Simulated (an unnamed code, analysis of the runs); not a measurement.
# A homologous series of junctions, from (CH2)2 chain with methyl sulfide ends, between Au (111) faces with adatoms, part 3 of 4

Wanted: G and thermopower along the series, and a fit against length.

unnamed code; DFT PBE, plane waves, PAW; relaxation of a junction, electrodes held but for their tips (the session's first sound run).

So far, transmission at the energy nearest the Fermi level, one spin: step 3 (the open system, 90 atoms, molecule alkane C2, methyl …) 0.0200.

**5. Relaxing the junction, 96 atoms, molecule alkane C4, methyl sulfide ends, units 4**

This step: DFT PBE, plane waves, PAW; relaxation of a junction, electrodes held but for their tips (unnamed code).

System of this step: (CH2)4 chain with methyl sulfide ends, between Au (111) faces with adatoms. The cell holds 96 atoms: 74 Au, 2 S, 6 C and 14 H. Cell: a = 8.825 Å, b = 8.825 Å, c = 31.973 Å, α = 90.0°, β = 90.0°, γ = 60.0°. Electrodes: Au (111) 3x3 face with an adatom; the apex atoms were set 10.693 Å apart; the free molecule is CSCCCCSC. Regions: lower lead, 37 atoms (37 Au); bridge, 22 atoms (2 S, 6 C and 14 H); upper lead, 37 atoms (37 Au). The structure is stacked along c, and the current runs across the ab planes.

The bridge and the electrodes' tips relax, while 72 atoms stay at the lead's spacing, so that the ends still repeat as a lead.

File input.yaml:

```yaml
crystal:
  lattice:
    - [8.8246926292, 0.0, 0.0]
    - [4.4123463146, 7.6424079975, 0.0]
    - [0.0, 0.0, 31.9729526019]
  atoms:
    - { symbol: Au, position: [0.722222222, 0.722222222, 0.0] }
    - { symbol: Au, position: [0.722222222, 0.055555556, 0.0] }
    - { symbol: Au, position: [0.722222222, 0.388888889, 0.0] }
    - { symbol: Au, position: [0.055555556, 0.722222222, 0.0] }
    - { symbol: Au, position: [0.055555556, 0.055555556, 0.0] }
    - { symbol: Au, position: [0.055555556, 0.388888889, 0.0] }
    - { symbol: Au, position: [0.388888889, 0.722222222, 0.0] }
    - { symbol: Au, position: [0.388888889, 0.055555556, 0.0] }
    - { symbol: Au, position: [0.388888889, 0.388888889, 0.0] }
    - { symbol: Au, position: [0.833333333, 0.833333333, 0.075119028] }
    - { symbol: Au, position: [0.833333333, 0.166666667, 0.075119028] }
    - { symbol: Au, position: [0.833333333, 0.5, 0.075119028] }
    - { symbol: Au, position: [0.166666667, 0.833333333, 0.075119028] }
    - { symbol: Au, position: [0.166666667, 0.166666667, 0.075119028] }
    - { symbol: Au, position: [0.166666667, 0.5, 0.075119028] }
    - { symbol: Au, position: [0.5, 0.833333333, 0.075119028] }
    - { symbol: Au, position: [0.5, 0.166666667, 0.075119028] }
    - { symbol: Au, position: [0.5, 0.5, 0.075119028] }
    - { symbol: Au, position: [0.944444444, 0.944444444, 0.150238056] }
    - { symbol: Au, position: [0.944444444, 0.277777778, 0.150238056] }
    - { symbol: Au, position: [0.944444444, 0.611111111, 0.150238056] }
    - { symbol: Au, position: [0.277777778, 0.944444444, 0.150238056] }
    - { symbol: Au, position: [0.277777778, 0.277777778, 0.150238056] }
    - { symbol: Au, position: [0.277777778, 0.611111111, 0.150238056] }
    - { symbol: Au, position: [0.611111111, 0.944444444, 0.150238056] }
    - { symbol: Au, position: [0.611111111, 0.277777778, 0.150238056] }
    - { symbol: Au, position: [0.611111111, 0.611111111, 0.150238056] }
    - { symbol: Au, position: [0.055555556, 0.055555556, 0.225357084] }
    - { symbol: Au, position: [0.055555556, 0.388888889, 0.225357084] }
    - { symbol: Au, position: [0.055555556, 0.722222222, 0.225357084] }
[... 60 atom lines left out ...]
    - { symbol: Au, position: [0.944444444, 0.611111111, 0.924880972] }
    - { symbol: Au, position: [0.944444444, 0.944444444, 0.924880972] }
    - { symbol: Au, position: [0.944444444, 0.277777778, 0.924880972] }
    - { symbol: Au, position: [0.277777778, 0.611111111, 0.924880972] }
    - { symbol: Au, position: [0.277777778, 0.944444444, 0.924880972] }
    - { symbol: Au, position: [0.277777778, 0.277777778, 0.924880972] }
kpoints:
  mp_grid: { grid: [2, 2, 1] }
scf:
  occupations: { method: fermi_dirac, width: 0.1 }
hamiltonian:
  xc: pbe
relax:
  constraints:
    - { sites: [0, 1, 2, 3, 4, 5, 6, 7, 8, 9, 10, 11, 12, 13, 14, 15, 16, 17, 18, 19, 20, 21, 22, 23, 24, 25, 26, 27, 28, 29, 30, 31, 32, 33, 34, 35, 60, 61, 62, 63, 64, 65, 66, 67, 68, 69, 70, 71, 72, 73, 74, 75, 76, 77, 78, 79, 80, 81, 82, 83, 84, 85, 86, 87, 88, 89, 90, 91, 92, 93, 94, 95] }
  f_tol: 0.05
  max_steps: 35
```

On the command line:

```
$ dft run input.yaml --threads 16 --pin off --max-ram 61440MiB --backend cuda --events-out ev --progress --plain --runs-dir out --max-vram 78GiB
```

Numbers of over 12 decimals in the logs are rounded to 6 here.

The log of the run:

```text
Warning: the atoms were moved onto the symmetric positions of the space group found under crystal.symmetry.tolerance 1.0e-5 (fractional; no operation is sought that the atoms, as they stand in a round, miss by more than twice it, and no atom is moved by as much as it), and the run uses the moved positions. Before a round's move an operation carried an atom to 7.19e-6 Å from where it should land, the largest such dist [...]
[...]
SCF 1 converged in 7 iterations: F = -976577.238486 eV  dr2 = 2.02e-5
[...]
- { symbol: Au, position: [0.277778, 0.611111111, 0.699524] }
    - { symbol: Au, position: [0.277777778, 0.944444444, 0.699524] }
    - { symbol: Au, position: [0.611111111, 0.277777778, 0.699524] }
    - { symbol: Au, position: [0.611111, 0.611111111, 0.699524] }
    - { symbol: Au, position: [0.611111111, 0.944444444, 0.699524] }
[...]
- { symbol: Au, position: [0.944444, 0.277777778, 0.924881] }
    - { symbol: Au, position: [0.277778, 0.611111111, 0.924881] }
    - { symbol: Au, position: [0.277777778, 0.944444444, 0.924881] }
    - { symbol: Au, position: [0.277778, 0.277777778, 0.924881] }
[key lines of the parts left out:]
SCF converged after 7 iterations
```

Run time: 10 s. Hardware: 1 × NVIDIA GB200 with 16 threads of Arm Neoverse V2, shared host; peak memory 2 GiB.

The steps of the relaxation:

| step | energy less that of the first step (eV) | largest force component (eV/Å) |
| --- | --- | --- |
| 1 | 0.0000 | 0.3332 |
| 2 | -0.0670 | 0.5193 |
| 3 | -0.1035 | 0.1340 |
| 4 | -0.0437 | 0.9987 |
| 5 | -0.1077 | 0.0451 |

Relaxation step 4 was tried and not accepted.

The atoms that moved most (Å):

| atom | dx | dy | dz | length |
| --- | --- | --- | --- | --- |
| H57 | -0.160 | -0.002 | 0.224 | 0.275 |
| H48 | 0.160 | 0.002 | -0.224 | 0.275 |
| H59 | -0.019 | 0.020 | 0.194 | 0.196 |
| H46 | 0.019 | -0.020 | -0.194 | 0.196 |
| H47 | 0.057 | -0.039 | -0.181 | 0.194 |
| H58 | -0.057 | 0.039 | 0.181 | 0.194 |
| C45 | -0.067 | 0.037 | 0.169 | 0.186 |
| C39 | 0.067 | -0.037 | -0.169 | 0.186 |

The largest force component on a free atom ends at 0.045 eV/Å, under the limit of 0.05. The apex atoms end 10.81 Å apart, and their nearest bridge atoms lie at 2.38 Å (Au–S) and 2.38 Å (Au–S).

**6. Transmission, 96 atoms, molecule alkane C4, methyl sulfide ends, units 4**

This step: DFT PBE, plane waves, PAW; transmission of a junction between electrodes (unnamed code).

The transmission is computed for this geometry in the same way.

File input.yaml:

```yaml
crystal:
  lattice:
    - [8.8246926292, 0.0, 0.0]
    - [4.4123463146, 7.6424079975, 0.0]
    - [0.0, 0.0, 31.9729526019]
  atoms:
    - { symbol: Au, position: [0.722222222, 0.722222222, -1.7e-09] }
    - { symbol: Au, position: [0.722222222, 0.055555556, -1.7e-09] }
    - { symbol: Au, position: [0.722222222, 0.388888889, -1.7e-09] }
    - { symbol: Au, position: [0.055555556, 0.722222222, -1.7e-09] }
    - { symbol: Au, position: [0.055555556, 0.055555556, -1.7e-09] }
    - { symbol: Au, position: [0.055555556, 0.388888889, -1.7e-09] }
    - { symbol: Au, position: [0.388888889, 0.722222222, -1.7e-09] }
    - { symbol: Au, position: [0.388888889, 0.055555556, -1.7e-09] }
    - { symbol: Au, position: [0.388888889, 0.388888889, -1.7e-09] }
    - { symbol: Au, position: [0.833333333, 0.833333333, 0.0751190263] }
    - { symbol: Au, position: [0.833333333, 0.166666667, 0.0751190263] }
    - { symbol: Au, position: [0.833333333, 0.5, 0.0751190263] }
    - { symbol: Au, position: [0.166666667, 0.833333333, 0.0751190263] }
    - { symbol: Au, position: [0.166666667, 0.166666667, 0.0751190263] }
    - { symbol: Au, position: [0.166666667, 0.5, 0.0751190263] }
    - { symbol: Au, position: [0.5, 0.833333333, 0.0751190263] }
    - { symbol: Au, position: [0.5, 0.166666667, 0.0751190263] }
    - { symbol: Au, position: [0.5, 0.5, 0.0751190263] }
    - { symbol: Au, position: [0.944444444, 0.944444444, 0.1502380543] }
    - { symbol: Au, position: [0.944444444, 0.277777778, 0.1502380543] }
    - { symbol: Au, position: [0.944444444, 0.611111111, 0.1502380543] }
    - { symbol: Au, position: [0.277777778, 0.944444444, 0.1502380543] }
    - { symbol: Au, position: [0.277777778, 0.277777778, 0.1502380543] }
    - { symbol: Au, position: [0.277777778, 0.611111111, 0.1502380543] }
    - { symbol: Au, position: [0.611111111, 0.944444444, 0.1502380543] }
    - { symbol: Au, position: [0.611111111, 0.277777778, 0.1502380543] }
    - { symbol: Au, position: [0.611111111, 0.611111111, 0.1502380543] }
    - { symbol: Au, position: [0.055555556, 0.055555556, 0.2253570823] }
    - { symbol: Au, position: [0.055555556, 0.388888889, 0.2253570823] }
    - { symbol: Au, position: [0.055555556, 0.722222222, 0.2253570823] }
[... 60 atom lines left out ...]
    - { symbol: Au, position: [0.944444444, 0.611111111, 0.9248809703] }
    - { symbol: Au, position: [0.944444444, 0.944444444, 0.9248809703] }
    - { symbol: Au, position: [0.944444444, 0.277777778, 0.9248809703] }
    - { symbol: Au, position: [0.277777778, 0.611111111, 0.9248809703] }
    - { symbol: Au, position: [0.277777778, 0.944444444, 0.9248809703] }
    - { symbol: Au, position: [0.277777778, 0.277777778, 0.9248809703] }
kpoints:
  mp_grid: { grid: [4, 4, 1] }
scf:
  occupations: { method: fermi_dirac, width: 0.1 }
hamiltonian:
  xc: pbe
output:
  transmission: { leads: [[87, 0]], e_range: [-0.7, 0.7], de: 0.035, kmesh: [4, 4] }
  dos: { projected: true, e_range: [-5, 4] }
  write_potential: true
  write_density: true
  volumetric_format: npy
```

The log of the run:

```text
[...]
Crystal: 96 atoms, lattice volume = 2156.317 Å³
Basis set: ecut = 420 eV, 42209 PW (Γ)
Bands: 874, of which v1, the nominal top of the filled ones, is band 728 counted from 1 (727 counted from 0)
Symmetry: 2 space group operations
[...]
k-points: 10 of 16
[...]
transmission: 490 of 490 steps passed
[...]
SCF converged after 9 iterations
[...]
--- Transmission ---
  basis      : 595 plane waves across, 49 finite elements along
  points     : 10, standing for a mesh of 4 x 4
  on the GPU : 10 of these points
[...]
filled         : 0.5 meV under the level at which it is neutral
    channels       : 7.687500e0 a spin
[...]
junction   : crystal 0 to crystal 0, -0.50 to 29.07 Å
    transmission   : 3.680442e-3 a spin
[...]
resistance     : 2.3458e0 Ω µm² beyond half of each lead's own
```

The job ended after 3.7 min (1 × NVIDIA GB200 with 16 threads; peak memory 19 GiB; 28 min of CPU time).

Transmission, one spin against energy, zero at the Fermi level:

energy (eV), transmission, one spin and a bar from the least value:
```
   -0.700    0.00289 ###
   -0.665    0.00300 ####
   -0.595    0.00346 ######
   -0.560    0.00398 #########
   -0.490    0.00579 ##################
   -0.455    0.00556 #################
   -0.420    0.00435 ###########
   -0.350    0.00324 #####
   -0.315    0.00320 #####
   -0.280    0.00322 #####
   -0.210    0.00331 ######
   -0.175    0.00336 ######
   -0.105    0.00346 ######
   -0.070    0.00352 #######
   -0.035    0.00359 #######
    0.000    0.00368 #######
    0.035    0.00380 ########
    0.070    0.00396 #########
    0.105    0.00416 ##########
    0.175    0.00508 ##############
    0.210    0.00740 ##########################
    0.245    0.00824 ##############################
    0.280    0.00382 ########
    0.315    0.00263 ##
    0.350    0.00233 #
    0.420    0.00220 
    0.455    0.00220 
    0.490    0.00220 
    0.560    0.00225 
    0.595    0.00229 
    0.665    0.00238 #
    0.700    0.00243 #
```

The conductance is 0.00371 G₀. The conductance is 0.18 times that of the last run that gave one. The lead's Hamiltonian steps by 27.3 meV, which the program calls too much for a lead. The largest term of the program's error estimate is 54 %, from band edges of the leads and from resonances.

**7. Landauer integrals, 96 atoms**

This step: Landauer integrals over the computed T(E), interpolated linearly between its energies (analysis of the runs above).

The thermopower is -6.80 μV/K. The Lorenz ratio is 1.03, where the Wiedemann-Franz law gives 1. These values rest on a semilocal level alignment and on the mesh across the current. Moving the level by up to 0.1 eV either way gives -18 to -3.7 μV/K.

**8. Relaxation of the scattering region, 102 atoms, molecule alkane C6, methyl sulfide ends, units 6**

This step: DFT PBE, plane waves, PAW; relaxation of a junction, electrodes held but for their tips (unnamed code).

System of this step: (CH2)6 chain with methyl sulfide ends, between Au (111) faces with adatoms. The cell holds 102 atoms: 74 Au, 2 S, 8 C and 18 H. Cell: a = 8.825 Å, b = 8.825 Å, c = 34.464 Å, α = 90.0°, β = 90.0°, γ = 60.0°. Electrodes: Au (111) 3x3 face with an adatom; the apex atoms were set 13.184 Å apart; the free molecule is CSCCCCCCSC. Regions: lower lead, 37 atoms (37 Au); bridge, 28 atoms (2 S, 8 C and 18 H); upper lead, 37 atoms (37 Au). The structure is stacked along c, and the current runs across the ab planes.

The bridge and the electrodes' tips relax, while 72 atoms stay at the lead's spacing, so that the ends still repeat as a lead.

File input.yaml:

```yaml
crystal:
  lattice:
    - [8.8246926292, 0.0, 0.0]
    - [4.4123463146, 7.6424079975, 0.0]
    - [0.0, 0.0, 34.4637981456]
  atoms:
    - { symbol: Au, position: [0.722222222, 0.722222222, 0.0] }
    - { symbol: Au, position: [0.722222222, 0.055555556, 0.0] }
    - { symbol: Au, position: [0.722222222, 0.388888889, 0.0] }
    - { symbol: Au, position: [0.055555556, 0.722222222, 0.0] }
    - { symbol: Au, position: [0.055555556, 0.055555556, 0.0] }
    - { symbol: Au, position: [0.055555556, 0.388888889, 0.0] }
    - { symbol: Au, position: [0.388888889, 0.722222222, 0.0] }
    - { symbol: Au, position: [0.388888889, 0.055555556, 0.0] }
    - { symbol: Au, position: [0.388888889, 0.388888889, 0.0] }
    - { symbol: Au, position: [0.833333333, 0.833333333, 0.069689856] }
    - { symbol: Au, position: [0.833333333, 0.166666667, 0.069689856] }
    - { symbol: Au, position: [0.833333333, 0.5, 0.069689856] }
    - { symbol: Au, position: [0.166666667, 0.833333333, 0.069689856] }
    - { symbol: Au, position: [0.166666667, 0.166666667, 0.069689856] }
    - { symbol: Au, position: [0.166666667, 0.5, 0.069689856] }
    - { symbol: Au, position: [0.5, 0.833333333, 0.069689856] }
    - { symbol: Au, position: [0.5, 0.166666667, 0.069689856] }
    - { symbol: Au, position: [0.5, 0.5, 0.069689856] }
    - { symbol: Au, position: [0.944444444, 0.944444444, 0.139379711] }
    - { symbol: Au, position: [0.944444444, 0.277777778, 0.139379711] }
    - { symbol: Au, position: [0.944444444, 0.611111111, 0.139379711] }
    - { symbol: Au, position: [0.277777778, 0.944444444, 0.139379711] }
    - { symbol: Au, position: [0.277777778, 0.277777778, 0.139379711] }
    - { symbol: Au, position: [0.277777778, 0.611111111, 0.139379711] }
    - { symbol: Au, position: [0.611111111, 0.944444444, 0.139379711] }
    - { symbol: Au, position: [0.611111111, 0.277777778, 0.139379711] }
    - { symbol: Au, position: [0.611111111, 0.611111111, 0.139379711] }
    - { symbol: Au, position: [0.055555556, 0.055555556, 0.209069567] }
    - { symbol: Au, position: [0.055555556, 0.388888889, 0.209069567] }
    - { symbol: Au, position: [0.055555556, 0.722222222, 0.209069567] }
[... 66 atom lines left out ...]
    - { symbol: Au, position: [0.944444444, 0.611111111, 0.930310144] }
    - { symbol: Au, position: [0.944444444, 0.944444444, 0.930310144] }
    - { symbol: Au, position: [0.944444444, 0.277777778, 0.930310144] }
    - { symbol: Au, position: [0.277777778, 0.611111111, 0.930310144] }
    - { symbol: Au, position: [0.277777778, 0.944444444, 0.930310144] }
    - { symbol: Au, position: [0.277777778, 0.277777778, 0.930310144] }
kpoints:
  mp_grid: { grid: [2, 2, 1] }
scf:
  occupations: { method: fermi_dirac, width: 0.1 }
hamiltonian:
  xc: pbe
relax:
  constraints:
    - { sites: [0, 1, 2, 3, 4, 5, 6, 7, 8, 9, 10, 11, 12, 13, 14, 15, 16, 17, 18, 19, 20, 21, 22, 23, 24, 25, 26, 27, 28, 29, 30, 31, 32, 33, 34, 35, 66, 67, 68, 69, 70, 71, 72, 73, 74, 75, 76, 77, 78, 79, 80, 81, 82, 83, 84, 85, 86, 87, 88, 89, 90, 91, 92, 93, 94, 95, 96, 97, 98, 99, 100, 101] }
  f_tol: 0.05
  max_steps: 35
```

The log of the run:

```text
[...]
SCF 1 converged in 7 iterations: F = -977143.629284 eV  dr2 = 2.44e-5
[...]
relax step   1: F+E_penalty+E_count = -977143.62928411 eV  Δ(F+E_penalty+E_count) = +0.000e0 eV  max|allowed force component| = 4.469e-1 eV/Å  Δτ_max = 0.0000 Å  (7 SCF iters, dr2 threshold 6.25e-5 eV, accepted)
[...]
- { symbol: Au, position: [0.277778, 0.944444, 0.721241] }
    - { symbol: Au, position: [0.611111111, 0.277778, 0.721241] }
    - { symbol: Au, position: [0.611111111, 0.611111111, 0.721241] }
    - { symbol: Au, position: [0.611111, 0.944444, 0.721241] }
    - { symbol: Au, position: [0.944444, 0.277778, 0.721241] }
[...]
- { symbol: Au, position: [0.944444, 0.277778, 0.930310] }
    - { symbol: Au, position: [0.277778, 0.611111111, 0.930310] }
    - { symbol: Au, position: [0.277778, 0.944444, 0.930310] }
    - { symbol: Au, position: [0.277777778, 0.277778, 0.930310] }
[key lines of the parts left out:]
SCF converged after 7 iterations
```

Elapsed: 9.9 s, on 1 × NVIDIA GB200 with 16 threads; peak memory 1.9 GiB.

Relaxation path:

| step | energy less that of the first step (eV) | largest force component (eV/Å) |
| --- | --- | --- |
| 1 | 0.0000 | 0.4469 |
| 2 | -0.0652 | 0.6311 |
| 3 | -0.1120 | 0.1364 |
| 4 | -0.1106 | 0.2880 |
| 5 | -0.1193 | 0.0210 |

Relaxation step 4 was tried and not accepted.

The atoms that moved most (Å):

| atom | dx | dy | dz | length |
| --- | --- | --- | --- | --- |
| H63 | -0.151 | 0.032 | 0.210 | 0.261 |
| H50 | 0.151 | -0.032 | -0.210 | 0.261 |
| H49 | 0.033 | 0.030 | -0.188 | 0.193 |
| H65 | -0.033 | -0.029 | 0.188 | 0.193 |
| H48 | 0.014 | 0.015 | -0.184 | 0.186 |
| H64 | -0.014 | -0.015 | 0.184 | 0.186 |
| C39 | 0.055 | 0.025 | -0.162 | 0.173 |
| C47 | -0.055 | -0.025 | 0.162 | 0.173 |

The largest force component on a free atom ends at 0.021 eV/Å, under the limit of 0.05. The apex atoms end 13.31 Å apart, and their nearest bridge atoms lie at 2.37 Å (Au–S) and 2.37 Å (Au–S).

(Continued in part 4 of 4.)

[Logs are printed without paths, hosts, clocks, repeated set-up lines and the standing remarks that a program may print on its own settings, such as how far it seeks lower states.]

[Hosts, paths, dates, database ids (printed as entryN), source tags and the programs' standing remarks are cut or masked in the printed files.]
